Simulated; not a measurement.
## Simulated XPS, UPS and emission spectra of NbP

What would valence photoemission of NbP look like, and what sets its shape?

Main program and level: unnamed code; DFT, PBE, plane-wave PAW, default files, scalar-relativistic, in the first sound run; inputs show where later runs differ.

### 1. Starting point

The structure is tetragonal, space group I4_1md (No. 109). The conventional cell has a = 3.350 Å, b = 3.350 Å, c = 11.480 Å, α = 90.00°, β = 90.00°, γ = 90.00°. Nb has 6 P at 2.55 Å nearest. Nearest to P lie 6 Nb at 2.55 Å. Farther neighbours are not listed.

### 2. Self-consistent run, DOS and bands

The base run gives the projected DOS, from which the spectra are built. The DOS is taken on a denser mesh than the density.

Contents of input.yaml:

```yaml
crystal:
  lattice:
    - [-1.6749232544, 1.6749232544, 5.7401081759]
    - [1.6749232544, -1.6749232544, 5.7401081759]
    - [1.6749232544, 1.6749232544, -5.7401081759]
  atoms:
    - { symbol: Nb, position: [0.2498808, 0.7498808, 0.5] }
    - { symbol: Nb, position: [0.4998808, 0.4998808, 0.0] }
    - { symbol: P, position: [0.83274777, 0.33274777, 0.5] }
    - { symbol: P, position: [0.08274777, 0.08274777, 0.0] }
kpoints:
  mp_grid: { grid: [10, 10, 10] }
  band_path:
    path:
      - [[0.0, 0.0, 0.0], [0.0, 0.0, 0.5], [0.25, 0.25, 0.25], [0.0, 0.5, 0.0], [0.0, 0.0, 0.0], [0.5, 0.5, -0.5], [0.271286, 0.728714, -0.271286]]
      - [[-0.271286, 0.271286, 0.271286], [0.0, 0.0, 0.0]]
      - [[0.0, 0.0, 0.5], [-0.042572, 0.042572, 0.5]]
      - [[0.5, 0.5, -0.042572], [0.5, 0.5, -0.5]]
    npoints: 10
scf:
  occupations: { method: fermi_dirac, width: 0.02 }
  n_extra_bands: 12
hamiltonian:
  xc: pbe
  pseudopotentials: { kind: paw }
output:
  forces: true
  stress: true
  dos:
    projected: true
    de: 0.05
    e_range: [-30, 12]
    nscf_kmesh: { grid: [18, 18, 18] }
  fatbands: true
  write_density: true
  write_potential: true
  elf: true
  volumetric_format: npy
```

On the command line:

```console
$ dft run input.yaml --threads 2 --pin off --max-ram 4096MiB --backend cpu --events-out ev --progress --plain --runs-dir out
```

Numbers of over 12 decimals in the logs are rounded to 6 here.

The program printed:

```text
basis.fft_grid_basis auto: the FFT boxes are laid along the combinations [[1, -1, 0], [0, 1, 0], [1, 0, 1]] of the cell's own vectors, 4.737, 6.210 and 3.350 Å long. The dense box has 32×45×24 points. Along the cell's own vectors, as sized, it would have 45×45×45, 2.64 times as many. Of the 8 symmetry operations that the crystal satisfies within crystal.symmetry.tolerance (time reversal apart; of a slab, those that k [...]
scf.n_extra_bands = 12 over 18 filled bands (N_el = 36.0): the run solves 30 bands
Engine: dft, x86_64-unknown-linux-gnu
Pseudopotentials: kind: paw
Pseudopotential: Nb, paw, valence charge 13, recommended cutoff 420 eV (normal), Nb.paw
Pseudopotential: P, paw, valence charge 5, recommended cutoff 420 eV (normal), P.paw
Functional definition: PBE
  parameter kappa = 0.804
  parameter beta = 0.066725
  exchange = pbe_x(kappa = kappa, mu = beta*pi^2/3)
  correlation = pbe_c(beta = beta)
Crystal: 4 atoms, lattice volume = 64.412 Å³
Basis set: ecut = 420 eV, 1231 PW (Γ), FFT grids on a1−a2, a2, a1+a3, exchange–correlation on 64×90×48 points (8 copies of the dense FFT grid, shifted against one another)
Bands: 30, of which v1, the nominal top of the filled ones, is band 18 counted from 1 (17 counted from 0)
Symmetry: 8 space group operations
Space group: I41md (ITA 109), of the structure as read, at distance tolerance 4.0e-5 Å
k-points: 102 of 1000 (time reversal used)
Non-local potential: Nb, projectors of the file, l = 0: 3, l = 1: 2, l = 2: 2, l = 3: 1
Non-local potential: P, projectors of the file, l = 0: 2, l = 1: 2, l = 2: 2
PAW form: soft (Blöchl's): semilocal exchange-correlation on the pseudo side does not see the compensation charge
PAW one-centre angular grid: Nb, 590 points (default); XC on 64 Gauss nodes
PAW one-centre angular grid: P, 110 points (default); XC on 64 Gauss nodes
Initial density: superposition of atomic densities (neutral atoms: chi_scale 0, normalization atom), corrected by the library's trained network
Initial wavefunctions: pseudopotential atomic-orbital guess
Functional: x = pbe(κ = 0.804, μ = 0.219515), c = pbe(β = 0.066725)
SCF iter   1: F=—  HF=-10620.064063 eV  |F-HF|=—  |Δ(HF+E_count)|=         —  Δρ=8.18e-3  dr2=3.11e-2  ethr=1.77e-3  ⟨swp⟩=6.0  Hψ=15087  notcnv=0  defer=43
preconditioner: auto → none  [insulator: Δε(μ)=0.052 eV  Ē_g=9.409 eV  σ=0.020 eV  W_gap=0.53  n_scr=12 (ndim 8)  ℏωp=20.7 eV  f_vac=0.000  D(μ)=0.72/eV (n_scr^D=2)  ε∞_Penn≈5.8]
SCF iter   2: F=—  HF=-10620.062247 eV  |F-HF|=—  |Δ(HF+E_count)|=   1.82e-3  Δρ=3.80e-3  dr2=5.05e-3  ethr=8.65e-5  ⟨swp⟩=2.0  Hψ=4662  notcnv=0  defer=428
SCF iter   3: F=—  HF=-10620.063102 eV  |F-HF|=—  |Δ(HF+E_count)|=   8.55e-4  Δρ=6.35e-4  dr2=1.45e-4  ethr=1.40e-5  ⟨swp⟩=2.7  Hψ=4309  notcnv=0  defer=428
SCF iter   4: F=—  HF=-10620.063136 eV  |F-HF|=—  |Δ(HF+E_count)|=   3.39e-5  Δρ=1.00e-4  dr2=2.92e-6  ethr=4.02e-7  ⟨swp⟩=2.4  Hψ=3830  notcnv=0  defer=428
SCF iter   5: F=—  HF=-10620.063135 eV  |F-HF|=—  |Δ(HF+E_count)|=   5.08e-7  Δρ=2.22e-5  dr2=1.19e-7  ethr=8.12e-9  ⟨swp⟩=2.6  Hψ=4272  notcnv=0  defer=428
SCF iter   6: F=-10620.063136 eV  HF=-10620.063136 eV  |F-HF|=1.96e-10  |Δ(HF+E_count)|=   6.09e-8  Δρ=4.60e-6  dr2=6.67e-9  ethr=2.78e-10  ⟨swp⟩=12.4  Hψ=18346  notcnv=0
SCF 1 converged in 6 iterations: F = -10620.063136 eV  dr2 = 6.67e-9
  greatest PAW one-centre occupation: 0.998 electrons in one spin orbital (limit 2), on the Nb atom at site 1 (counted from 0), in its partial waves of l = 0
NSCF: frozen V_eff on 94 k-points
NSCF: frozen V_eff on 480 k-points
SCF converged after 6 iterations
Free energy (F): -10620.063136 eV
Harris-Foulkes:  -10620.063136 eV  (|F-HF|=1.96e-10)
Internal energy: -10620.062123 eV  (E = F + TS)
E sigma→0 (E₀):  -10620.062629 eV
Entropy (-TS):   -0.001012 eV (-0.253 meV/atom)
Fermi energy:    14.852669 eV
--- Per-component energies (eV) ---
  E_band       = -147.506174
  E_kinetic    = 933.289878
  E_local      = -1727.499345  (includes V_loc(G=0)·N_el)
  E_nonlocal   = 304.731488
  E_hartree    = 561.362229
  E_xc         = -477.274308
  E_vxc        = -551.842113  (∫ρ·V_xc dr)
  E_paw        = -7284.818491  (= ΣΔE_a)
  E_vpaw       = -228.912266  (= ΣTr[D̂ρ^β])
  E_aug_tail   = 0.000022  (compensation charges beyond the density's cutoff)
  E_ewald      = -2929.853596
  E_smearing   = -0.001012  (= −TS)
  E_closure    = 0.000000  (closes the sum)
  Σ components = -10620.063136   (vs F -10620.063136, Δ=0.00e0)
--- Forces (eV/Å), atoms counted from 1 ---
  atom   1  Nb     0.00000000     0.00000000     0.01213950
  atom   2  Nb    -0.00000000    -0.00000000     0.01213950
  atom   3  P      0.00000000    -0.00000000    -0.01212508
  atom   4  P     -0.00000000    -0.00000000    -0.01212508
  max |Σ_I F_I| component: 2.88e-5 eV/Å
--- Stress (GPa, compression-positive) ---
       -1.031926       0.000000      -0.000000
        0.000000      -1.031926      -0.000000
       -0.000000      -0.000000      -1.129095
  P = ⅓ Tr σ = -1.0643 GPa (-10.643 kbar)
--- Band table (eV; the first three rows and the last of 102) ---
  k-point 0: bands = [... 14 lower, 12.7284, 13.1452, 13.4987, 13.4987, 15.6842, 16.4460, 17.4972, 17.9836, ... 8 higher]
  k-point 1: bands = [... 14 lower, 12.4852, 12.9844, 13.6288, 13.7613, 15.3189, 15.8628, 17.4829, 17.5577, ... 8 higher]
  k-point 2: bands = [... 14 lower, 11.9832, 13.1148, 14.0531, 14.1811, 15.0043, 15.4543, 16.9288, 17.9484, ... 8 higher]
  k-point 101: bands = [... 14 lower, 12.1998, 12.1998, 14.3269, 14.3269, 16.0402, 16.0402, 17.1462, 17.1462, ... 8 higher]
```

Wall time 34 s (2 threads of Intel Xeon Platinum 8488C (Sapphire Rapids), shared host); peak memory 0.77 GiB; 67 s of CPU time.

Numbers from this step:

* free energy: -10620.0631 eV
* energy at zero smearing: -10620.0626 eV
* smearing term TS: 0.001012 eV
* Fermi energy: 14.85 eV
* symmetry operations: 8
* pressure: -1.064 GPa
* zero of energy: Fermi level
* share of occupied states in no projected shell: 0.0129 of the occupied states in the window
* DOS at the Fermi level: 0.0896 states/eV/cell

The electronic bands at the labelled points (eV, zero at the Fermi level; # counts the bands kept):

| point | #7 | #8 | #9 | #10 | #11 | #12 | #13 | #14 |
| --- | --- | --- | --- | --- | --- | --- | --- | --- |
| Γ | -2.13 | -1.71 | -1.36 | -1.36 | 0.83 | 1.59 | 2.64 | 3.12 |
| halfway | -3.13 | -1.96 | -0.69 | -0.59 | 0.14 | 1.16 | 1.91 | 3.28 |
| X | -2.85 | -2.85 | -0.43 | -0.43 | 2.95 | 2.95 | 3.04 | 3.04 |
| halfway | -2.87 | -2.87 | -0.42 | -0.42 | 2.95 | 2.95 | 3.04 | 3.04 |
| P | -2.90 | -2.90 | -0.41 | -0.41 | 2.96 | 2.96 | 3.02 | 3.02 |
| halfway | -2.78 | -2.56 | -0.89 | -0.77 | 1.19 | 2.45 | 2.80 | 3.12 |
| N | -2.31 | -1.87 | -1.51 | -0.13 | 0.07 | 1.30 | 2.43 | 2.62 |
| halfway | -1.81 | -1.81 | -1.63 | -0.57 | 0.28 | 1.09 | 1.62 | 2.50 |
| Γ | -2.13 | -1.71 | -1.36 | -1.36 | 0.83 | 1.59 | 2.64 | 3.12 |
| halfway | -2.41 | -2.08 | -0.91 | -0.91 | 0.93 | 1.46 | 2.68 | 2.68 |
| M | -2.66 | -2.66 | -0.53 | -0.53 | 1.18 | 1.18 | 2.29 | 2.29 |
| halfway | -2.62 | -1.92 | -1.58 | 0.03 | 0.31 | 1.22 | 2.09 | 2.67 |
| S | -2.29 | -2.19 | -1.46 | -0.15 | 0.12 | 1.62 | 2.38 | 2.66 |
| jump to S0 | -2.29 | -2.19 | -1.46 | -0.15 | 0.12 | 1.62 | 2.38 | 2.66 |
| halfway | -1.83 | -1.62 | -1.53 | -0.70 | 0.31 | 0.97 | 1.63 | 2.50 |
| Γ | -2.13 | -1.71 | -1.36 | -1.36 | 0.83 | 1.59 | 2.64 | 3.12 |
| jump to X | -2.85 | -2.85 | -0.43 | -0.43 | 2.95 | 2.95 | 3.04 | 3.04 |
| halfway | -2.84 | -2.84 | -0.44 | -0.44 | 2.87 | 2.87 | 3.09 | 3.09 |
| R | -2.83 | -2.83 | -0.47 | -0.47 | 2.74 | 2.74 | 3.12 | 3.12 |
| jump to G | -2.83 | -2.83 | -0.47 | -0.47 | 2.74 | 2.74 | 3.12 | 3.12 |
| halfway | -2.69 | -2.69 | -0.99 | -0.99 | 1.66 | 1.66 | 2.32 | 2.32 |
| M | -2.66 | -2.66 | -0.53 | -0.53 | 1.18 | 1.18 | 2.29 | 2.29 |

Of the projections kept (Nb s, Nb d, P s, P p, not projected), the largest for each band there; the rest of the weight can lie on other orbitals:

| point | #7 | #8 | #9 | #10 | #11 | #12 | #13 | #14 |
| --- | --- | --- | --- | --- | --- | --- | --- | --- |
| Γ | Nb d 0.90 | Nb d 0.89 | P p 0.53 | P p 0.53 | Nb d 0.97 | Nb d 0.98 | Nb d 0.60 | Nb d 0.50 |
| X | P p 0.65 | P p 0.65 | Nb d 0.61 | Nb d 0.61 | Nb d 0.92 | Nb d 0.92 | Nb d 0.86 | Nb d 0.86 |
| P | P p 0.60 | P p 0.60 | Nb d 0.57 | Nb d 0.57 | Nb d 0.91 | Nb d 0.91 | Nb d 0.91 | Nb d 0.91 |
| N | Nb d 0.60 | P p 0.55 | Nb d 0.92 | Nb d 0.56 | Nb d 0.97 | Nb d 0.92 | Nb d 0.63 | Nb d 0.84 |
| Γ | Nb d 0.90 | Nb d 0.89 | P p 0.53 | P p 0.53 | Nb d 0.97 | Nb d 0.98 | Nb d 0.60 | Nb d 0.50 |
| M | Nb d 0.92 | Nb d 0.92 | P p 0.93 | P p 0.93 | Nb d 0.98 | Nb d 0.98 | Nb d 0.96 | Nb d 0.96 |

The DOS has structure finer than the step of the table below, so its rows give means over 1 eV, whole bins alone (the curve runs from -14.2 to 7.12 eV). Peaks (eV: height): total -10.2: 6.02, -2.9: 5.06, -0.6: 4.98, 2.9: 5.07; Nb 4d -0.6: 4.01, 1.3: 2.41, 2.9: 3.44, 3.8: 2.53; P 3p -5.3: 2.47, -3.7: 1.87, -2.9: 2.77, 4.7: 1.33; P 3s -10.2: 3.95, 3.8: 0.649; Nb 5s -11.2: 0.288, -5.3: 0.278, 5.4: 0.343, 6.8: 0.678.

* holds the states left over by the projection beside any projected weight of its own. The DOS by E, zero at the Fermi level; means over each step; values in states/eV/cell:

| E (eV) | total | Nb 4d | P 3p | P 3s | Nb 5s | Nb 5p* |
| --- | --- | --- | --- | --- | --- | --- |
| -13 | 0.0288 | 3.4e-4 | 1.6e-4 | 0.0112 | 0.0168 | 9.9e-5 |
| -12 | 0.467 | 0.0164 | 0.0131 | 0.216 | 0.213 | 0.00751 |
| -11 | 1.48 | 0.196 | 0.0604 | 0.914 | 0.277 | 0.0364 |
| -10 | 2.02 | 0.549 | 0.0369 | 1.34 | 0.0582 | 0.0347 |
| -9 | 0 | 0 | 0 | 0 | 0 | 0 |
| -8 | 0 | 0 | 0 | 0 | 0 | 0 |
| -7 | 0 | 0 | 0 | 0 | 0 | 0 |
| -6 | 0.985 | 0.281 | 0.542 | 0.0276 | 0.120 | 0.0146 |
| -5 | 2.51 | 0.901 | 1.36 | 0.0517 | 0.150 | 0.0419 |
| -4 | 2.54 | 0.917 | 1.42 | 0.0646 | 0.0830 | 0.0565 |
| -3 | 3.64 | 1.56 | 1.90 | 0.0329 | 0.0658 | 0.0763 |
| -2 | 2.44 | 1.31 | 1.04 | 0.0152 | 0.0307 | 0.0526 |
| -1 | 3.20 | 2.54 | 0.412 | 0.0302 | 0.101 | 0.125 |
| 0 | 1.27 | 1.03 | 0.162 | 0.00873 | 0.0166 | 0.0535 |
| 1 | 2.07 | 1.75 | 0.210 | 0.0213 | 0.0169 | 0.0784 |
| 2 | 2.52 | 1.93 | 0.353 | 0.0920 | 0.0340 | 0.111 |
| 3 | 3.94 | 2.69 | 0.700 | 0.267 | 0.0949 | 0.192 |
| 4 | 3.47 | 1.82 | 0.863 | 0.393 | 0.139 | 0.256 |
| 5 | 2.05 | 0.914 | 0.773 | 0.0695 | 0.112 | 0.184 |
| 6 | 1.65 | 0.538 | 0.555 | 0.0354 | 0.241 | 0.282 |

Sums over each group's atoms; a table of it gives point samples, which can step over narrow peaks. Table of DOS of the group by E, zero at the Fermi level; values in states/eV:

| E (eV) | Nb1: Nb 4d | P3: P 3p | P3: P 3s | Nb1: Nb 5s |
| --- | --- | --- | --- | --- |
| -13 | 0 | 0 | 0 | 0 |
| -12 | 0.0133 | 0.0119 | 0.208 | 0.219 |
| -11 | 0.144 | 0.0566 | 0.756 | 0.285 |
| -10 | 0.499 | 0.0163 | 1.08 | 0.0191 |
| -9 | 0 | 0 | 0 | 0 |
| -8 | 0 | 0 | 0 | 0 |
| -7 | 0 | 0 | 0 | 0 |
| -6 | 0.262 | 0.591 | 0.0354 | 0.155 |
| -5 | 0.938 | 1.37 | 0.0518 | 0.147 |
| -4 | 0.944 | 1.43 | 0.0638 | 0.0927 |
| -3 | 1.57 | 1.98 | 0.0291 | 0.0699 |
| -2 | 1.26 | 0.896 | 0.0109 | 0.0311 |
| -1 | 2.51 | 0.345 | 0.0282 | 0.135 |
| 0 | 0.255 | 0.0366 | 0.00135 | 0.00144 |
| 1 | 1.63 | 0.191 | 0.0178 | 0.0146 |
| 2 | 1.91 | 0.383 | 0.103 | 0.0314 |
| 3 | 2.87 | 0.756 | 0.262 | 0.111 |
| 4 | 2.22 | 1.01 | 0.514 | 0.173 |
| 5 | 0.687 | 0.582 | 0.0446 | 0.0414 |
| 6 | 0.546 | 0.567 | 0.0272 | 0.230 |
| 7 | 0.236 | 0.373 | 0.123 | 0.620 |

This run's widths, added to any smearing of the DOS itself: Gaussian 0.2 eV, Lorentzian 0.1 eV plus 0.05 an eV of depth. Intensity against binding energy, zero at the Fermi level; values in % of the maximum within 13 eV:

| binding energy (eV) | 21.2 eV | 40.8 eV | 1486.7 eV | 5414.7 eV |
| --- | --- | --- | --- | --- |
| -1 | 1.20 | 1.24 | 1.33 | 0.928 |
| 0 | 9.88 | 9.96 | 10.1 | 6.33 |
| 1 | 78.9 | 79.0 | 79.2 | 50.4 |
| 2 | 45.3 | 47.4 | 49.5 | 30.6 |
| 3 | 53.1 | 57.6 | 62.6 | 39.9 |
| 4 | 33.5 | 37.3 | 42.6 | 29.7 |
| 5 | 31.1 | 34.5 | 39.7 | 28.9 |
| 6 | 11.6 | 13.4 | 16.7 | 14.3 |
| 7 | 1.68 | 1.97 | 2.78 | 2.79 |
| 8 | 1.09 | 1.38 | 2.54 | 3.22 |
| 9 | 1.76 | 2.42 | 5.49 | 7.86 |
| 10 | 13.8 | 19.1 | 45.4 | 66.0 |
| 11 | 6.85 | 11.8 | 34.5 | 55.9 |
| 12 | - | 3.22 | 11.4 | 20.7 |
| 13 | - | 0.957 | 2.97 | 5.15 |
| 14 | - | 0.461 | 1.21 | 1.94 |

Maxima picked by a test of local sharpness, so broad peaks and shoulders can be missing; peaks within 0.45 eV of a curve's cut are left out. Valence peaks, by row:

| photon energy (eV) | binding energy (eV) | height (% of the maximum within 13 eV) | main shell | its share (%) |
| --- | --- | --- | --- | --- |
| 21.2 | 10.3 | 19.36 | Nb 4d | 96.19 |
| 21.2 | 5.2 | 36.55 | Nb 4d | 90.75 |
| 21.2 | 2.4 | 63.63 | Nb 4d | 93.59 |
| 21.2 | 0.65 | 100 | Nb 4d | 98.84 |
| 40.8 | 10.3 | 27.42 | Nb 4d | 67.16 |
| 40.8 | 5.2 | 40.66 | Nb 4d | 80.23 |
| 40.8 | 2.7 | 66.61 | Nb 4d | 84.4 |
| 40.8 | 2.4 | 68 | Nb 4d | 86.14 |
| 40.8 | 0.65 | 100 | Nb 4d | 97.22 |
| 1487 | 10.35 | 67.35 | P 3s | 71.46 |
| 1487 | 5.2 | 46.76 | Nb 4d | 67.11 |
| 1487 | 2.45 | 72.56 | Nb 4d | 77.23 |
| 1487 | 0.65 | 100 | Nb 4d | 93.51 |
| 5415 | 10.35 | 100 | P 3s | 85.22 |
| 5415 | 5.25 | 34 | Nb 4d | 53.3 |
| 5415 | 2.75 | 45.07 | Nb 4d | 69.33 |
| 5415 | 2.45 | 45.11 | Nb 4d | 72.08 |
| 5415 | 0.65 | 62.95 | Nb 4d | 86.21 |

Shapes are the site's partial DOS without matrix elements, which overweights lines from ligand s bands. Intensity against emission energy less the core level's binding energy, zero at the Fermi level; read off at these points; values in % of the unpolarised maximum:

| emission energy less the core level's binding energy (eV) | Nb L-beta2 | P K-beta | P K-beta, E along x | P K-beta, E along y | P K-beta, E along z | P L2,3 |
| --- | --- | --- | --- | --- | --- | --- |
| -14.00 | 2.87 | 0.575 | 0.574 | 0.574 | 0.577 | 1.42 |
| -13.50 | 3.48 | 0.681 | 0.677 | 0.677 | 0.690 | 2.12 |
| -13.00 | 4.38 | 0.848 | 0.836 | 0.836 | 0.872 | 3.71 |
| -12.50 | 5.74 | 1.15 | 1.12 | 1.12 | 1.21 | 8.18 |
| -12.00 | 7.82 | 1.67 | 1.61 | 1.61 | 1.80 | 15.9 |
| -11.50 | 11.0 | 2.44 | 2.32 | 2.32 | 2.67 | 27.7 |
| -11.00 | 15.1 | 3.33 | 3.15 | 3.15 | 3.68 | 50.2 |
| -10.50 | 18.5 | 3.80 | 3.59 | 3.59 | 4.21 | 92.3 |
| -10.28 | 18.8 | 3.58 | 3.40 | 3.40 | 3.95 | 98.8 |
| -10.00 | 17.9 | 3.01 | 2.89 | 2.89 | 3.25 | 63.8 |
| -9.50 | 14.4 | 2.35 | 2.33 | 2.33 | 2.40 | 15.6 |
| -9.00 | 11.6 | 2.38 | 2.40 | 2.40 | 2.34 | 6.35 |
| -8.50 | 10.5 | 2.79 | 2.85 | 2.85 | 2.69 | 3.48 |
| -8.00 | 10.8 | 3.60 | 3.68 | 3.68 | 3.42 | 2.23 |
| -7.50 | 12.5 | 5.05 | 5.19 | 5.19 | 4.78 | 1.58 |
| -7.00 | 15.9 | 8.02 | 8.26 | 8.26 | 7.54 | 1.24 |
| -6.50 | 21.9 | 15.7 | 16.3 | 16.3 | 14.7 | 1.22 |
| -6.00 | 31.4 | 35.5 | 36.0 | 36.0 | 34.5 | 2.49 |
| -5.50 | 42.3 | 61.5 | 63.2 | 63.2 | 58.0 | 3.24 |
| -5.00 | 50.3 | 67.5 | 72.2 | 72.2 | 58.1 | 3.49 |
| -4.50 | 56.5 | 63.2 | 69.6 | 69.6 | 50.4 | 3.65 |
| -4.00 | 65.2 | 76.2 | 81.7 | 81.7 | 65.2 | 4.10 |
| -3.50 | 75.8 | 85.8 | 85.9 | 85.9 | 85.7 | 3.78 |
| -3.00 | 85.9 | 96.1 | 91.6 | 91.6 | 105 | 2.20 |
| -2.88 | 87.8 | 98.9 | 92.8 | 92.8 | 111 | 2.00 |
| -2.78 | 89.2 | 99.9 | 92.8 | 92.8 | 114 | 1.88 |
| -2.50 | 91.8 | 94.2 | 86.8 | 86.8 | 109 | 1.87 |
| -2.00 | 92.7 | 59.7 | 52.3 | 52.3 | 74.3 | 1.02 |
| -1.50 | 96.1 | 33.7 | 33.2 | 33.2 | 34.7 | 1.24 |
| -1.08 | 99.9 | 27.7 | 31.9 | 31.9 | 19.4 | 1.68 |
| -1.00 | 99.8 | 27.0 | 31.4 | 31.4 | 18.3 | 1.90 |
| -0.50 | 87.1 | 22.5 | 24.8 | 24.8 | 17.9 | 2.06 |
| 0.00 | 58.8 | 9.89 | 10.2 | 10.2 | 9.22 | 0.260 |
| 0.50 | 35.8 | 4.74 | 4.87 | 4.87 | 4.49 | 0.152 |
| 1.00 | 22.9 | 3.11 | 3.17 | 3.17 | 2.99 | 0.130 |

Sums over each group's atoms; left-over states aren't shared out by site. Site centres, by row:

| group | element | shell | occupied states | centre of occupied part (eV) | centre up to the window's top (eV) |
| --- | --- | --- | --- | --- | --- |
| Nb1 | Nb | 5s | 1.13 | -7.583 | -1.438 |
| Nb1 | Nb | 4d | 8.797 | -3.148 | 0.1207 |
| P3 | P | 3s | 2.71 | -10.05 | -6.424 |
| P3 | P | 3p | 6.88 | -3.663 | -0.92 |

Window up to 7.1 eV. Shell moments, by row:

| element | shell | occupied states an atom | centre of occupied part (eV) | rms width of occupied part (eV) | centre up to the window's top (eV) | rms width up to the window's top (eV) |
| --- | --- | --- | --- | --- | --- | --- |
| Nb | 5s | 0.565 | -7.583 | 4.001 | -1.438 | 7.202 |
| Nb | 5p* | 0.2404 | -3.802 | 3.41 | 3.177 | 4.309 |
| Nb | 4d | 4.399 | -3.148 | 2.717 | 0.1207 | 3.717 |
| P | 3s | 1.355 | -10.05 | 2.042 | -6.424 | 6.377 |
| P | 3p | 3.44 | -3.663 | 1.656 | -0.92 | 4.053 |

Shapes are the site's partial DOS without matrix elements, which overweights lines from ligand s bands. Emission peaks, by row:

| line | energy (eV) | height (%) |
| --- | --- | --- |
| Nb L-beta2 | -10.3 | 18.85 |
| Nb L-beta2 | -1.05 | 100 |
| P K-beta | -5.2 | 70.39 |
| P K-beta | -2.75 | 100 |
| P K-beta, E along x | -5.15 | 74.61 |
| P K-beta, E along x | -2.85 | 92.95 |
| P K-beta, E along y | -5.15 | 74.61 |
| P K-beta, E along y | -2.85 | 92.95 |
| P K-beta, E along z | -5.25 | 62.44 |
| P K-beta, E along z | -2.7 | 114.6 |
| P K-beta, E along z | -0.6 | 18.18 |
| P L2,3 | -10.35 | 100 |

Electrostatic potential energy in the ac plane of the conventional cell at fractional y = 0.000, with atoms of Nb and P within 0.2 Å of it. With pseudopotentials it is smooth inside the atoms' cores, unlike the true potential.

Ten even steps from '_' (-66 eV) to '@' (18 eV), each cell a mean:
```
@@@@%%##++::______--++%%@@@@
@@@@@@%%%%**++++**##%%%%@@@@
++++##%%@@@@@@@@@@@@%%%%**++
....--**%%@@@@@@@@@@%%**::..
..::==##%%@@@@@@@@@@%%**--::
**##%%@@@@@@@@@@@@@@@@%%%%##
@@@@@@@@@@@@@@@@@@@@@@@@@@@@
@@@@@@@@@@@@@@@@@@@@@@@@@@@@
@@@@@@@@%%**++++++##%%@@@@@@
@@@@@@%%**::......--**%%@@@@
@@@@@@%%**--::..::==##%%@@@@
@@@@@@@@%%%%##**##%%@@@@@@@@
@@@@@@@@@@@@@@@@@@@@@@@@@@@@
@@@@@@@@@@@@@@@@@@@@@@@@@@@@
@@@@@@@@@@@@@@@@@@@@@@@@@@@@
%%%%@@@@@@@@@@@@@@@@@@@@%%%%
--==++##%%@@@@@@@@@@%%##++--
____::++##@@@@@@@@%%##==..__
____--++%%@@@@@@@@@@##++::__
++**##%%@@@@@@@@@@@@@@%%**++
@@@@@@@@@@@@@@@@@@@@@@@@@@@@
@@@@@@@@@@%%%%%%%%%%@@@@@@@@
@@@@@@%%##++----==++##%%@@@@
@@@@%%##==..______::++##@@@@
```
Columns run along a (3.3 Å; values clipped at the 3rd and 97th percentile), rows up along c (11.5 Å), edges of the conventional cell, whose origin can differ from the input's. Atoms in or near the plane, at fractional coordinates: Nb at (0.50, 0.00), Nb at (0.00, 0.25), P at (0.50, 0.58), P at (0.00, 0.83).

(Part 1 of 4 ends here.)

[Logs are printed without paths, hosts, clocks, repeated set-up lines and the standing remarks that a program may print on its own settings, such as how far it seeks lower states.]

[Hosts, paths, dates, database ids (printed as entryN), source tags and the programs' standing remarks are cut or masked in the printed files.]

[Maps of the electrostatic potential energy from the program leave out the sawtooth potential of an applied field or a dipole correction, so their vacuum need not be flat; work functions include it.]

[Peak lists hold at most the 14 tallest peaks of each spectrum; further lines can be left out.]
